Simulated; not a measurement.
# A breaking trace: C4, between Ag (111) faces with pyramids, part 5 of 5

Wanted: the geometry, energy and conductance at each step of a pull.

DFT PBE, plane waves, PAW; relaxation of a junction, electrodes held but for their tips (the session's first sound run).

So far, conductance of the junction (G₀): step 3 (transmission between the leads, displacement 0 Å) 0.0242; step 5 (displacement 0.4 Å) 0.0178; step 7 (displacement 0.8 Å) 0.0124; step 9 (displacement 1.2 Å) 0.00763.

## (10) Relaxation of the scattering region, displacement 1.7 Å

This step: DFT PBE, plane waves, PAW; relaxation of a junction, electrodes held but for their tips.

The electrodes are moved to a displacement of 1.7 Å, starting from the last relaxed geometry, with the added length put in thirds behind each tip atom and into one gap between the tips; the free atoms then relax.

The cell differs from the one that the last finished run ended in (c 30.458 → 30.958 Å).

The input, input.yaml:

```yaml
crystal:
  lattice:
    - [8.8034794258, 0.0, 0.0]
    - [4.4017397129, 7.6240368244, 0.0]
    - [0.0, 0.0, 30.9575920478]
  atoms:
    - { symbol: Ag, position: [0.722222222, 0.722222222, 0.0] }
    - { symbol: Ag, position: [0.722222222, 0.055555556, 0.0] }
    - { symbol: Ag, position: [0.722222222, 0.388888889, 0.0] }
    - { symbol: Ag, position: [0.055555556, 0.722222222, 0.0] }
    - { symbol: Ag, position: [0.055555556, 0.055555556, 0.0] }
    - { symbol: Ag, position: [0.055555556, 0.388888889, 0.0] }
    - { symbol: Ag, position: [0.388888889, 0.722222222, 0.0] }
    - { symbol: Ag, position: [0.388888889, 0.055555556, 0.0] }
    - { symbol: Ag, position: [0.388888889, 0.388888889, 0.0] }
    - { symbol: Ag, position: [0.833333333, 0.833333333, 0.077396317] }
    - { symbol: Ag, position: [0.833333333, 0.166666667, 0.077396317] }
    - { symbol: Ag, position: [0.833333333, 0.5, 0.077396317] }
    - { symbol: Ag, position: [0.166666667, 0.833333333, 0.077396317] }
    - { symbol: Ag, position: [0.166666667, 0.166666667, 0.077396317] }
    - { symbol: Ag, position: [0.166666667, 0.5, 0.077396317] }
    - { symbol: Ag, position: [0.5, 0.833333333, 0.077396317] }
    - { symbol: Ag, position: [0.5, 0.166666667, 0.077396317] }
    - { symbol: Ag, position: [0.5, 0.5, 0.077396317] }
    - { symbol: Ag, position: [0.944444444, 0.944444444, 0.154792635] }
    - { symbol: Ag, position: [0.944444444, 0.277777778, 0.154792635] }
    - { symbol: Ag, position: [0.944444444, 0.611111111, 0.154792635] }
    - { symbol: Ag, position: [0.277777778, 0.944444444, 0.154792635] }
    - { symbol: Ag, position: [0.277777778, 0.277777778, 0.154792635] }
    - { symbol: Ag, position: [0.277777778, 0.611111111, 0.154792635] }
    - { symbol: Ag, position: [0.611111111, 0.944444444, 0.154792635] }
    - { symbol: Ag, position: [0.611111111, 0.277777778, 0.154792635] }
    - { symbol: Ag, position: [0.611111111, 0.611111111, 0.154792635] }
    - { symbol: Ag, position: [0.393973278, 0.393973278, 0.231399427] }
    - { symbol: Ag, position: [0.712053445, 0.393973278, 0.231399427] }
    - { symbol: Ag, position: [0.393973278, 0.712053445, 0.231399427] }
    - { symbol: Ag, position: [0.5, 0.5, 0.327743521] }
    - { symbol: C, position: [0.5, 0.5, 0.395916377] }
    - { symbol: C, position: [0.5, 0.5, 0.436536281] }
    - { symbol: C, position: [0.5, 0.5, 0.486067402] }
    - { symbol: C, position: [0.5, 0.5, 0.526687306] }
    - { symbol: Ag, position: [0.5, 0.5, 0.594860161] }
    - { symbol: Ag, position: [0.606026722, 0.606026722, 0.691204255] }
    - { symbol: Ag, position: [0.287946555, 0.606026722, 0.691204255] }
    - { symbol: Ag, position: [0.606026722, 0.287946555, 0.691204255] }
    - { symbol: Ag, position: [0.388888889, 0.388888889, 0.767811048] }
    - { symbol: Ag, position: [0.388888889, 0.722222222, 0.767811048] }
    - { symbol: Ag, position: [0.388888889, 0.055555556, 0.767811048] }
    - { symbol: Ag, position: [0.722222222, 0.388888889, 0.767811048] }
    - { symbol: Ag, position: [0.722222222, 0.722222222, 0.767811048] }
    - { symbol: Ag, position: [0.722222222, 0.055555556, 0.767811048] }
    - { symbol: Ag, position: [0.055555556, 0.388888889, 0.767811048] }
    - { symbol: Ag, position: [0.055555556, 0.722222222, 0.767811048] }
    - { symbol: Ag, position: [0.055555556, 0.055555556, 0.767811048] }
    - { symbol: Ag, position: [0.5, 0.5, 0.845207365] }
    - { symbol: Ag, position: [0.5, 0.833333333, 0.845207365] }
    - { symbol: Ag, position: [0.5, 0.166666667, 0.845207365] }
    - { symbol: Ag, position: [0.833333333, 0.5, 0.845207365] }
    - { symbol: Ag, position: [0.833333333, 0.833333333, 0.845207365] }
    - { symbol: Ag, position: [0.833333333, 0.166666667, 0.845207365] }
    - { symbol: Ag, position: [0.166666667, 0.5, 0.845207365] }
    - { symbol: Ag, position: [0.166666667, 0.833333333, 0.845207365] }
    - { symbol: Ag, position: [0.166666667, 0.166666667, 0.845207365] }
    - { symbol: Ag, position: [0.611111111, 0.611111111, 0.922603683] }
    - { symbol: Ag, position: [0.611111111, 0.944444444, 0.922603683] }
    - { symbol: Ag, position: [0.611111111, 0.277777778, 0.922603683] }
    - { symbol: Ag, position: [0.944444444, 0.611111111, 0.922603683] }
    - { symbol: Ag, position: [0.944444444, 0.944444444, 0.922603683] }
    - { symbol: Ag, position: [0.944444444, 0.277777778, 0.922603683] }
    - { symbol: Ag, position: [0.277777778, 0.611111111, 0.922603683] }
    - { symbol: Ag, position: [0.277777778, 0.944444444, 0.922603683] }
    - { symbol: Ag, position: [0.277777778, 0.277777778, 0.922603683] }
kpoints:
  mp_grid: { grid: [2, 2, 1] }
scf:
  occupations: { method: fermi_dirac, width: 0.1 }
hamiltonian:
  xc: pbe
relax:
  constraints:
    - { sites: [0, 1, 2, 3, 4, 5, 6, 7, 8, 9, 10, 11, 12, 13, 14, 15, 16, 17, 18, 19, 20, 21, 22, 23, 24, 25, 26, 39, 40, 41, 42, 43, 44, 45, 46, 47, 48, 49, 50, 51, 52, 53, 54, 55, 56, 57, 58, 59, 60, 61, 62, 63, 64, 65] }
  f_tol: 0.05
  max_steps: 45
```

Started as:

```
> dft run input.yaml --threads 16 --pin off --max-ram 61440MiB --backend cuda --events-out ev --progress --plain --runs-dir out --max-vram 78GiB
```

Numbers of over 12 decimals in the logs are rounded to 6 here.

The log of the run:

```text
[...]
Crystal: 66 atoms, lattice volume = 2077.813 Å³
Basis set: ecut = 420 eV, 40645 PW (Γ), exchange–correlation on 120×120×432 points (8 copies of the dense FFT grid, shifted against one another)
Bands: 717, of which v1, the nominal top of the filled ones, is band 597 counted from 1 (596 counted from 0)
Symmetry: 12 space group operations
[...]
k-points: 2 of 4
[...]
- { symbol: Ag, position: [0.166666667, 0.833333, 0.077396] }
[...]
- { symbol: C, position: [0.5, 0.500000, 0.398723] }
    - { symbol: C, position: [0.5, 0.500000, 0.439251] }
    - { symbol: C, position: [0.5, 0.500000, 0.483352] }
    - { symbol: C, position: [0.5, 0.500000, 0.523881] }
[...]
- { symbol: Ag, position: [0.944444, 0.277777778, 0.922604] }
    - { symbol: Ag, position: [0.277778, 0.611111111, 0.922604] }
    - { symbol: Ag, position: [0.277777778, 0.944444444, 0.922604] }
    - { symbol: Ag, position: [0.277778, 0.277777778, 0.922604] }
[key lines of the parts left out:]
SCF converged after 5 iterations
```

Run time: 7.2 s. Hardware: 1 × NVIDIA GB200 with 16 threads of Arm Neoverse V2, shared host; peak memory 1.7 GiB; 16 s of CPU time.

The largest force component on a free atom ends at 0.018 eV/Å, under the limit of 0.05. The apex atoms end 8.05 Å apart, and their nearest bridge atoms lie at 2.09 Å (Ag–C) and 2.09 Å (Ag–C).

## (11) Side by side

Times are for 1 × NVIDIA GB200 with 16 threads of Arm Neoverse V2, shared host. The runs compared:

```
no.  displacement (Å)  energy at zero smearing less the lowest (eV)   time  memory (GiB)
  1                 0                                             0    5 s           1.6
  2               0.4                                        0.2592  5.1 s           1.7
  3               0.8                                        0.6190    6 s           1.6
  4               1.2                                         1.029  6.2 s           1.7
  5               1.7                                         1.516  7.2 s           1.7
```

## (12) Transmission, displacement 1.7 Å

This step: DFT PBE, plane waves, PAW; transmission of a junction between electrodes.

The transmission is computed for this geometry in the same way.

The input, input.yaml:

```yaml
crystal:
  lattice:
    - [8.8034794258, 0.0, 0.0]
    - [4.4017397129, 7.6240368244, 0.0]
    - [0.0, 0.0, 30.9575920478]
  atoms:
    - { symbol: Ag, position: [0.722222222, 0.722222222, -2.0e-10] }
    - { symbol: Ag, position: [0.722222222, 0.055555556, -2.0e-10] }
    - { symbol: Ag, position: [0.722222222, 0.388888889, -2.0e-10] }
    - { symbol: Ag, position: [0.055555556, 0.722222222, -2.0e-10] }
    - { symbol: Ag, position: [0.0555555557, 0.0555555557, -2.0e-10] }
    - { symbol: Ag, position: [0.0555555557, 0.3888888887, -2.0e-10] }
    - { symbol: Ag, position: [0.388888889, 0.722222222, -2.0e-10] }
    - { symbol: Ag, position: [0.3888888887, 0.0555555557, -2.0e-10] }
    - { symbol: Ag, position: [0.388888889, 0.388888889, -2.0e-10] }
    - { symbol: Ag, position: [0.8333333333, 0.8333333333, 0.0773963173] }
    - { symbol: Ag, position: [0.833333333, 0.166666667, 0.0773963173] }
    - { symbol: Ag, position: [0.833333333, 0.5, 0.0773963173] }
    - { symbol: Ag, position: [0.166666667, 0.833333333, 0.0773963173] }
    - { symbol: Ag, position: [0.1666666667, 0.1666666667, 0.0773963173] }
    - { symbol: Ag, position: [0.166666667, 0.5, 0.0773963173] }
    - { symbol: Ag, position: [0.5, 0.833333333, 0.0773963173] }
    - { symbol: Ag, position: [0.5, 0.166666667, 0.0773963173] }
    - { symbol: Ag, position: [0.5, 0.5, 0.0773963173] }
    - { symbol: Ag, position: [0.9444444443, 0.9444444443, 0.1547926348] }
    - { symbol: Ag, position: [0.944444444, 0.277777778, 0.1547926348] }
    - { symbol: Ag, position: [0.9444444443, 0.6111111113, 0.1547926348] }
    - { symbol: Ag, position: [0.277777778, 0.944444444, 0.1547926348] }
    - { symbol: Ag, position: [0.277777778, 0.277777778, 0.1547926348] }
    - { symbol: Ag, position: [0.277777778, 0.611111111, 0.1547926348] }
    - { symbol: Ag, position: [0.6111111113, 0.9444444443, 0.1547926348] }
    - { symbol: Ag, position: [0.611111111, 0.277777778, 0.1547926348] }
    - { symbol: Ag, position: [0.611111111, 0.611111111, 0.1547926348] }
    - { symbol: Ag, position: [0.3936892013, 0.3936892013, 0.2307749171] }
    - { symbol: Ag, position: [0.7126215974, 0.3936892013, 0.2307749171] }
    - { symbol: Ag, position: [0.3936892013, 0.7126215974, 0.2307749171] }
    - { symbol: Ag, position: [0.5, 0.5, 0.3312421559] }
    - { symbol: C, position: [0.5, 0.5, 0.3987231777] }
    - { symbol: C, position: [0.5, 0.5, 0.4392514737] }
    - { symbol: C, position: [0.5, 0.5, 0.4833522089] }
    - { symbol: C, position: [0.5, 0.5, 0.523880505] }
    - { symbol: Ag, position: [0.5, 0.5, 0.5913615267] }
    - { symbol: Ag, position: [0.6063107987, 0.6063107987, 0.6918287655] }
    - { symbol: Ag, position: [0.2873784026, 0.6063107987, 0.6918287655] }
    - { symbol: Ag, position: [0.6063107987, 0.2873784026, 0.6918287655] }
    - { symbol: Ag, position: [0.388888889, 0.388888889, 0.7678110478] }
    - { symbol: Ag, position: [0.388888889, 0.722222222, 0.7678110478] }
    - { symbol: Ag, position: [0.3888888887, 0.0555555557, 0.7678110478] }
    - { symbol: Ag, position: [0.722222222, 0.388888889, 0.7678110478] }
    - { symbol: Ag, position: [0.722222222, 0.722222222, 0.7678110478] }
    - { symbol: Ag, position: [0.722222222, 0.055555556, 0.7678110478] }
    - { symbol: Ag, position: [0.0555555557, 0.3888888887, 0.7678110478] }
    - { symbol: Ag, position: [0.055555556, 0.722222222, 0.7678110478] }
    - { symbol: Ag, position: [0.0555555557, 0.0555555557, 0.7678110478] }
    - { symbol: Ag, position: [0.5, 0.5, 0.8452073653] }
    - { symbol: Ag, position: [0.5, 0.833333333, 0.8452073653] }
    - { symbol: Ag, position: [0.5, 0.166666667, 0.8452073653] }
    - { symbol: Ag, position: [0.833333333, 0.5, 0.8452073653] }
    - { symbol: Ag, position: [0.8333333333, 0.8333333333, 0.8452073653] }
    - { symbol: Ag, position: [0.833333333, 0.166666667, 0.8452073653] }
    - { symbol: Ag, position: [0.166666667, 0.5, 0.8452073653] }
    - { symbol: Ag, position: [0.166666667, 0.833333333, 0.8452073653] }
    - { symbol: Ag, position: [0.1666666667, 0.1666666667, 0.8452073653] }
    - { symbol: Ag, position: [0.611111111, 0.611111111, 0.9226036828] }
    - { symbol: Ag, position: [0.6111111113, 0.9444444443, 0.9226036828] }
    - { symbol: Ag, position: [0.611111111, 0.277777778, 0.9226036828] }
    - { symbol: Ag, position: [0.9444444443, 0.6111111113, 0.9226036828] }
    - { symbol: Ag, position: [0.9444444443, 0.9444444443, 0.9226036828] }
    - { symbol: Ag, position: [0.944444444, 0.277777778, 0.9226036828] }
    - { symbol: Ag, position: [0.277777778, 0.611111111, 0.9226036828] }
    - { symbol: Ag, position: [0.277777778, 0.944444444, 0.9226036828] }
    - { symbol: Ag, position: [0.277777778, 0.277777778, 0.9226036828] }
kpoints:
  mp_grid: { grid: [4, 4, 1] }
scf:
  occupations: { method: fermi_dirac, width: 0.1 }
hamiltonian:
  xc: pbe
output:
  transmission:
    leads: [[57, 0]]
    e_range: [-0.42, 0.42]
    de: 0.035
    kmesh: [4, 4]
  write_potential: true
  write_density: true
  volumetric_format: npy
```

The log of the run:

```text
[...]
Crystal: 66 atoms, lattice volume = 2077.813 Å³
Basis set: ecut = 420 eV, 40645 PW (Γ)
Bands: 717, of which v1, the nominal top of the filled ones, is band 597 counted from 1 (596 counted from 0)
Symmetry: 12 space group operations
[...]
k-points: 4 of 16
[...]
transmission: 156 of 156 steps passed
[...]
SCF converged after 18 iterations
[...]
--- Transmission ---
  basis      : 583 plane waves across, 39 finite elements along
  points     : 4, standing for a mesh of 4 x 4
  on the GPU : 4 of these points
[...]
filled         : 6.5 meV over the level at which it is neutral
    channels       : 7.687500e0 a spin
[...]
junction   : crystal 0 to crystal 0, -0.50 to 28.06 Å
    transmission   : 2.675318e-3 a spin
[...]
resistance     : 2.7069e0 Ω µm² beyond half of each lead's own
```

It took 57 s on 1 × NVIDIA GB200 with 16 threads; peak memory 6.1 GiB.

Transmission, one spin against energy, zero at the Fermi level:

```
energy (eV)  transmission, one spin
     -0.420                 0.00164
     -0.385                 0.00248
     -0.350                  0.0044
     -0.315                 0.00942
     -0.280                  0.0327
     -0.245                   0.692
     -0.210                  0.0917
     -0.175                  0.0204
     -0.140                 0.00947
     -0.105                 0.00579
     -0.070                 0.00413
     -0.035                 0.00322
      0.000                 0.00267
      0.035                 0.00239
      0.070                 0.00264
      0.105                 0.00497
      0.140                 0.00535
      0.175                 0.00303
      0.210                 0.00210
      0.245                 0.00174
      0.280                 0.00142
      0.315                 0.00176
      0.350                  0.0043
      0.385                 0.00554
      0.420                 0.00414
```

The conductance is 0.00320 G₀; the transmission at the nearest energy alone would give 0.00268 G₀, so T(E) varies within the thermal window. The conductance is 0.42 times that of the last run that gave one. The lead's Hamiltonian steps by 34.3 meV, which the program calls too much for a lead. The largest term of the program's error estimate is 60 %, from the steps of its leads' Hamiltonians or their offsets.

## (13) Comparing the runs

Times are for 1 × NVIDIA GB200 with 16 threads of Arm Neoverse V2, shared host. Results by setting:

```
no.  displacement (Å)  conductance at 300 K (G₀)  time  memory (GiB)
  1                 0                    0.02416  52 s           6.1
  2               0.4                    0.01777  52 s           6.4
  3               0.8                    0.01241  51 s           5.8
  4               1.2                   0.007631  56 s           6.1
  5               1.7                   0.003199  57 s           6.1
```

The runs together. Transmission against energy, zero at the Fermi level:

```
energy (eV)       0      0.4      0.8      1.2      1.7
     -0.420  0.0430   0.0166  0.00753  0.00377  0.00164
     -0.385  0.0870   0.0293   0.0123  0.00584  0.00248
     -0.350   0.234   0.0637   0.0235   0.0105   0.0044
     -0.315    1.08    0.193   0.0573   0.0233  0.00942
     -0.280    1.25     1.25    0.245   0.0808   0.0327
     -0.245   0.321    0.697     1.88     1.18    0.692
     -0.210   0.139    0.171    0.211    0.209   0.0917
     -0.175  0.0805   0.0775   0.0690   0.0497   0.0204
     -0.140  0.0542   0.0460   0.0356   0.0231  0.00947
     -0.105  0.0401   0.0315   0.0227   0.0140  0.00579
     -0.070  0.0319   0.0238   0.0164  0.00988  0.00413
     -0.035  0.0265   0.0192   0.0128  0.00761  0.00322
      0.000  0.0228   0.0162   0.0107  0.00628  0.00267
      0.035  0.0204   0.0147   0.0104  0.00605  0.00239
      0.070  0.0193   0.0153   0.0126  0.00902  0.00264
      0.105  0.0189   0.0145   0.0103  0.00809  0.00497
      0.140  0.0176   0.0121  0.00776  0.00516  0.00535
      0.175  0.0161   0.0106  0.00665  0.00410  0.00303
      0.210  0.0149  0.00969  0.00607  0.00364  0.00210
      0.245  0.0143  0.00928  0.00575  0.00337  0.00174
      0.280  0.0140  0.00874  0.00503  0.00280  0.00142
      0.315  0.0113  0.00681  0.00459  0.00331  0.00176
      0.350  0.0101  0.00812  0.00731  0.00633   0.0043
      0.385  0.0115  0.00935  0.00721  0.00586  0.00554
      0.420  0.0119  0.00839  0.00571  0.00424  0.00414
```

## (14) Results

```yaml
conductance_at_0_a: 0.0242 G₀
conductance_at_0p4_a: 0.0178 G₀
conductance_at_0p8_a: 0.0124 G₀
conductance_at_1p2_a: 0.00763 G₀
conductance_at_1p7_a: 0.00320 G₀
largest_mean_force_between_two_steps_from_the_relaxed_energies: 1.64 nN
```

**Reading.** Along the trace the conductance goes from 0.0242 G₀ to 0.00320 G₀. The mean force, from the relaxations' energies at zero smearing, peaks at 1.64 nN between 0.8 and 1.2 Å, and it has not fallen to half of that by the last step, though the conductance drops by more than half in that step, so the contact may break within it. From the first step to the last, the distance that grows most is that between a tip atom and the electrode behind it, from 2.87 to 3.51 Å. Only 12 atoms are free, and every relaxation keeps 12 symmetry operations or more, which bars some slips and sideways moves. On the relaxations' thin mesh such forces are good to some tenths of a nN. Each step is relaxed from the one before without thermal motion; a real trace also samples thermal rearrangements. Transport is coherent and elastic here: the atoms are frozen, so scattering by vibrations plays no part. In 5 runs the program finds the step of the lead's Hamiltonian too large, so longer leads may change the transmission. One term of the program's error estimate for a conductance, of a junction or of the perfect wire, reaches 64 % in this session.

[Logs are printed without paths, hosts, clocks, repeated set-up lines and the standing remarks that a program may print on its own settings, such as how far it seeks lower states.]

[Hosts, paths, dates, database ids (printed as entryN), source tags and the programs' standing remarks are cut or masked in the printed files.]
